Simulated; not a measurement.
**One crystal, many levels of theory: ZrS2/ZrSe2 (heterobilayer)**

What gap does each level of theory give for ZrS2/ZrSe2 (heterobilayer), and in what time?

Method: density functionals, hybrids and G0W0, plane waves, PAW.

Report form: the programs' logs are mostly left out.

In doubt: masses and optical values from hybrid runs of this build are listed as unsure (step 6), which bears on the screening that GW takes from such a start.

### Step 1. Starting point

The cell holds 6 atoms: 2 Zr, 2 S and 2 Se. Its edges and angles: a = 3.701 Å, b = 3.701 Å, c = 41.300 Å, α = 90.0°, β = 90.0°, γ = 120.0°. Regions: layer 1 (ZrS2), 3 atoms (1 Zr and 2 S); layer 2 (ZrSe2), 3 atoms (1 Zr and 2 Se). Vacuum lies along c.

The structure was relaxed with PBE-D3(BJ). The runs that relaxed it are not among those shown. The Coulomb interaction is cut off across the vacuum.

The logs state that the PAW files were generated under PBE.

### Step 2. PBE on the 6×6×1 mesh

Levels along a band path and on the mesh show where this functional puts the band edges.

This step: DFT, PBE, plane waves, PAW; PAW set soft_1.

input.yaml reads:

```yaml
crystal:
  lattice:
    - [3.7013494777, 0.0, 0.0]
    - [-1.8506747389, 3.205462676, 0.0]
    - [0.0, 0.0, 41.3]
  atoms:
    - { symbol: Zr, position: [0.0, 0.0, 0.4252441365] }
    - { symbol: S, position: [0.3333333333, 0.6666666667, 0.4598859232] }
    - { symbol: S, position: [0.6666666667, 0.3333333333, 0.3905660921] }
    - { symbol: Zr, position: [0.3333333333, 0.6666666667, 0.570327652] }
    - { symbol: Se, position: [0.0, 0.0, 0.6094339079] }
    - { symbol: Se, position: [0.6666666667, 0.3333333333, 0.5313117805] }
  periodic: [true, true, false]
kpoints:
  mp_grid: { grid: [6, 6, 1] }
  band_path:
    path:
      - [0, 0, 0]
      - [0.5, 0, 0]
      - [0.3333333333333, 0.3333333333333, 0]
      - [0, 0, 0]
    npoints: 10
hamiltonian:
  xc: pbe
  pseudopotentials: { kind: paw, paw: { folder: soft_1 } }
scf:
  occupations: { method: fermi_dirac, width: 0.02 }
  n_extra_bands: 6
output:
  eigenvalues: true
  write_density: true
  write_potential: true
  elf: true
  volumetric_format: npy
```

Launch:

```bash
dft run input.yaml --threads 8 --pin off --max-ram 17510MiB --backend cpu --events-out ev --progress --plain --runs-dir out
```

Elapsed: 7 s, on 8 threads of Arm Neoverse V1, shared host; peak memory 1.4 GiB.

Numbers from this step:

```yaml
filled_bands: 34
gap: 0.1950 eV
valence_top_at: Γ
conduction_bottom_at: M
least_direct_gap: 0.6593 eV
cell_height: 41.3 Å
thickness_between_outer_atoms: 9.039 Å
ionisation_potential_top_face: 5.397 eV
electron_affinity_top_face: 5.202 eV
```

Over mesh and path the gap is 0.195 eV, from k = Γ to k = (0.500, 0.000, 0.000). The least direct gap found is 0.659 eV, at k = Γ. The program's warnings for this run: xc potential rough in thin density.

### Step 3. PBE+SOC on the 6×6×1 mesh

This run has two-component orbitals with spin-orbit coupling.

This step: DFT, PBE with spin-orbit coupling, plane waves, PAW; PAW set soft_1.

Changes to input.yaml since step 2:

```diff
@@ -16,19 +16,14 @@
   band_path:
-    path:
-      - [0, 0, 0]
-      - [0.5, 0, 0]
-      - [0.3333333333333, 0.3333333333333, 0]
-      - [0, 0, 0]
-    npoints: 10
+    path: [[0.0, 0.0, 0.0], [0.5, 0.0, 0.0], [0.3333333333, 0.3333333333, 0.0]]
+    npoints: 1
 hamiltonian:
   xc: pbe
-  pseudopotentials: { kind: paw, paw: { folder: soft_1 } }
+  pseudopotentials: { kind: paw_fr, paw: { folder: soft_1 } }
 scf:
   occupations: { method: fermi_dirac, width: 0.02 }
-  n_extra_bands: 6
+  n_extra_bands: 12
+magnetization:
+  noncollinear: true
+  spin_orbit: true
 output:
   eigenvalues: true
-  write_density: true
-  write_potential: true
-  elf: true
-  volumetric_format: npy
```

Run time: 24 s. Hardware: 8 threads; peak memory 4 GiB.

This step gave:

* gap: 0.04999 eV
* valence top at: Γ
* conduction bottom at: M
* least direct gap: 0.5285 eV
* cell height: 41.3 Å
* thickness between outer atoms: 9.039 Å
* ionisation potential (top face): 5.244 eV
* electron affinity (top face): 5.194 eV

Over mesh and listed points the gap is 0.050 eV, from k = Γ to k = (0.500, 0.000, 0.000). The least direct gap found is 0.529 eV, at k = Γ. A gap this narrow can be one between bands that have crossed; their order was not checked. It is no wider than five times the smearing of 0.02 eV. PBE+SOC against PBE: 0.050 − 0.195 = −0.145 eV, with the same mesh, set of files (read in its fully relativistic form for the spin-orbit run) and cutoff, and both edges at the same k points. The spin-orbit run sees mesh and listed points alone, so its gap is an upper bound: the coupling can move an edge off these points, the more so as this crystal has no centre of inversion, and the change over the zone, its sign included where it is small, is not known. The order of the bands was not checked, so with a gap cut this far they may have crossed.

### Step 4. HSE06 on the 6×6×1 mesh

HSE06 mixes in a quarter of exact exchange at short range.

This step: DFT, HSE06, plane waves, PAW; PAW set soft_1.

Changes to input.yaml since step 3:

```diff
@@ -19,10 +19,7 @@
 hamiltonian:
-  xc: pbe
-  pseudopotentials: { kind: paw_fr, paw: { folder: soft_1 } }
+  xc: hse06
+  pseudopotentials: { kind: paw, paw: { folder: soft_1 } }
 scf:
-  occupations: { method: fermi_dirac, width: 0.02 }
-  n_extra_bands: 12
-magnetization:
-  noncollinear: true
-  spin_orbit: true
+  occupations: { method: fixed }
+  n_extra_bands: 6
 output:
```

The job ended after 99 s (8 threads; peak memory 8.7 GiB; 12 min of CPU time).

This step gave:

| Item | Value |
| --- | --- |
| gap | 0.8264 eV |
| valence top at | Γ |
| conduction bottom at | M |
| least direct gap | 1.419 eV |
| ionisation potential (top face) | 5.930 eV |
| electron affinity (top face) | 5.104 eV |
| exact-exchange fraction | 0.25 |

Over mesh and listed points the gap is 0.826 eV, from k = Γ to k = (0.500, 0.000, 0.000). The least direct gap found is 1.419 eV, at k = Γ. HSE06 against PBE: 0.826 − 0.195 = +0.631 eV. The runs also differ in occupations, so how much of this comes from the functional alone is not known. The program's warnings for this run: metallic iterate.

### Step 5. G0W0@PBE, 6×6×1 mesh, 722 empty bands, screening to 75 eV, PAW set soft_1 files

G0W0 replaces the xc potential by a self-energy built once from the orbitals of the start. Levels are corrected in the window of bands that the input names, at points of the mesh.

This step: G0W0 on PBE, plane waves, PAW; PAW set soft_1.

Changes to input.yaml since step 4:

```diff
@@ -15,7 +15,4 @@
   mp_grid: { grid: [6, 6, 1] }
-  band_path:
-    path: [[0.0, 0.0, 0.0], [0.5, 0.0, 0.0], [0.3333333333, 0.3333333333, 0.0]]
-    npoints: 1
 hamiltonian:
-  xc: hse06
+  xc: pbe
   pseudopotentials: { kind: paw, paw: { folder: soft_1 } }
@@ -23,4 +20,8 @@
   occupations: { method: fixed }
-  n_extra_bands: 6
-output:
-  eigenvalues: true
+  convergence: { dr2_threshold: 1.0e-10 }
+gw:
+  n_empty_bands: 722
+  ecut_chi: 75.0
+  qp_bands: [v2, c2]
+  qp_kpoints: band_edges
+  screening: { model: contour_deformation }
```

Wall time 14 min (8 threads); peak memory 14 GiB; 1.7 h of CPU time.

This step gave:

```yaml
bands_summed: 756
plane_waves_in_the_screening_matrix: 761
g0w0_gap_over_the_corrected_points: 0.8935 eV
k_of_the_valence_top: 0, 0, 0
k_of_the_conduction_bottom: 0, -0.5, 0
starting_gap_on_the_mesh: 0.1943 eV
z_at_the_valence_top: 0.7101
z_at_the_conduction_bottom: 0.7043
least_direct_g0w0_gap_over_the_corrected_points: 1.590 eV
```

Over 4 of 7 irreducible mesh points the G0W0 gap is 0.893 eV, from k = Γ to k = (0.000, -0.500, 0.000). The PBE gap of this run on the mesh is 0.194 eV. The two states that bound the G0W0 gap lie that far apart at the start, so the correction of the gap is 0.893 − 0.194 = +0.699 eV.

### Step 6. G0W0@HSE06, 6×6×1 mesh, 335 empty bands, screening to 45 eV, PAW set soft_1 files

This step: G0W0 on HSE06, plane waves, PAW; PAW set soft_1.

Changes to input.yaml since step 5:

```diff
@@ -16,3 +16,3 @@
 hamiltonian:
-  xc: pbe
+  xc: hse06
   pseudopotentials: { kind: paw, paw: { folder: soft_1 } }
@@ -20,6 +20,5 @@
   occupations: { method: fixed }
-  convergence: { dr2_threshold: 1.0e-10 }
 gw:
-  n_empty_bands: 722
-  ecut_chi: 75.0
+  n_empty_bands: 335
+  ecut_chi: 45
   qp_bands: [v2, c2]
```

It took 8.6 min on 8 threads; peak memory 8.7 GiB.

Numbers from this step:

```yaml
bands_summed: 369
plane_waves_in_the_screening_matrix: 309
g0w0_gap_over_the_corrected_points: 1.123 eV
k_of_the_valence_top: 0, 0, 0
k_of_the_conduction_bottom: 0, -0.5, 0
starting_gap_on_the_mesh: 0.8265 eV
z_at_the_valence_top: 0.7671
z_at_the_conduction_bottom: 0.7599
least_direct_g0w0_gap_over_the_corrected_points: 1.879 eV
```

Over 4 of 7 irreducible mesh points the G0W0 gap is 1.123 eV, from k = Γ to k = (0.000, -0.500, 0.000). The HSE06 gap of this run on the mesh is 0.826 eV. The two states that bound the G0W0 gap lie that far apart at the start, so the correction of the gap is 1.123 − 0.826 = +0.297 eV. G0W0@HSE06 against G0W0@PBE with 756 bands: 1.123 − 0.893 = +0.230 eV. The runs also differ in empty bands (722 and 335) and screening cutoff (eV) (75.0 and 45), so how much of this comes from the start alone is not known. The program's warnings for this run: metallic iterate.

### Step 7. All levels together

Each gap is the least one over the points named; times are wall times on shared hosts, not benchmarks. A G0W0 time includes the run's own self-consistent start. Runs with listed points see these and the mesh alone, so an edge that moves elsewhere is missed. Rows marked * are further runs, not shown as steps, whose inputs differ from the G0W0 step on the same start in the columns given; solver thresholds can differ too. Symmetry makes (0.500, 0.000, 0.000) and (0.000, -0.500, 0.000) one point.

```tsv
level	mesh	files, cutoff	bands summed, screening	points	gap (eV)	valence top	conduction bottom	least direct gap (eV)	time
PBE	6×6×1	soft_1 PAW, 420 eV	-	mesh and path	0.195	Γ	(0.500, 0.000, 0.000)	0.659	7 s
PBE+SOC	6×6×1	soft_1 PAW, 420 eV	-	mesh and listed points	0.050	Γ	(0.500, 0.000, 0.000)	0.529	24 s
HSE06	6×6×1	soft_1 PAW, 420 eV	-	mesh and listed points	0.826	Γ	(0.500, 0.000, 0.000)	1.419	99 s
G0W0@PBE*	6×6×1	soft_1 PAW, 420 eV	326, 41 eV	4 of 7 irreducible mesh points	0.802	Γ	(0.000, -0.500, 0.000)	1.509	2.1 min
G0W0@PBE	6×6×1	soft_1 PAW, 420 eV	756, 75 eV	4 of 7 irreducible mesh points	0.893	Γ	(0.000, -0.500, 0.000)	1.590	14 min
G0W0@HSE06	6×6×1	soft_1 PAW, 420 eV	369, 45 eV	4 of 7 irreducible mesh points	1.123	Γ	(0.000, -0.500, 0.000)	1.879	8.6 min
```

### Step 8. Outcome

```
PBE, over mesh and path                                          : 0.195 eV
PBE+SOC, over mesh and listed points                             : 0.050 eV
HSE06, over mesh and listed points                               : 0.826 eV
G0W0@PBE (756 bands, 6×6×1), over 4 of 7 irreducible mesh points : 0.893 eV
G0W0@HSE06, over 4 of 7 irreducible mesh points                  : 1.123 eV
known limits                                                     : finite bands, screening cutoff and k mesh; no spin-orbit coupling in G0W0
```

In words: The rows run from 0.050 eV (PBE+SOC) to 1.123 eV (G0W0@HSE06). They differ in bands and screening cutoff of G0W0 and the points over which the gap was sought as well as in level, so only pairs that share these are like for like. PBE+SOC against PBE: 0.050 − 0.195 = −0.145 eV, with the same mesh, set of files (read in its fully relativistic form for the spin-orbit run) and cutoff, and both edges at the same k points. The spin-orbit run sees mesh and listed points alone, so its gap is an upper bound: the coupling can move an edge off these points, the more so as this crystal has no centre of inversion, and the change over the zone, its sign included where it is small, is not known. The order of the bands was not checked, so with a gap cut this far they may have crossed. G0W0@PBE (756 bands, 6×6×1) moves the gap of its own start on the mesh by 0.893 − 0.194 = +0.699 eV, between the same two levels. Both edges that PBE shows over mesh and path lie at k points where levels were corrected. Levels at other points were not corrected, so a lower G0W0 gap elsewhere in the zone is not ruled out. G0W0@HSE06 moves the gap of its own start on the mesh by 1.123 − 0.826 = +0.297 eV, between the same two levels. Both edges that HSE06 shows over mesh and listed points lie at k points where levels were corrected. Levels at other points were not corrected, so a lower G0W0 gap elsewhere in the zone is not ruled out. What spin-orbit coupling does to the G0W0 levels was not computed, so no sum with the G0W0 gap is formed. For G0W0@PBE: from 326 bands and 41 eV to 756 bands and 75 eV the gap moves by 0.893 − 0.802 = +0.091 eV; bands and screening cutoff rise together, so their parts are not told apart. Two runs can't test a law of convergence, so the limit is not known. The other G0W0 rows are shown at one basis each (369 bands), so their distance from the limit is not known here. For G0W0@HSE06: the program's warnings for this run: metallic iterate. The G0W0 runs are scalar-relativistic. No pair of G0W0 runs that differ in the mesh alone is shown (6×6×1 is a supercell whose nearest images lie 22 Å apart), so the error from the mesh is not known here. G0W0 is shown with one set of atomic data (soft_1 PAW), so the error from the files is not known here.

[Paths, hosts, dates, memory and timing lines, banners, echoed tables and standing remarks are left out of the program output.]

[Logs are printed without paths, hosts, clocks, repeated set-up lines and the standing remarks that a program may print on its own settings, such as how far it seeks lower states.]

[Runs of the session that timed out or met a known fault of the program may be left out.]

[Cells called generated may have been cut or substituted from an entry of the Crystallography Open Database or the Materials Project.]

[Hosts, paths, dates, database ids (printed as entryN), source tags and the programs' standing remarks are cut or masked in the printed files.]
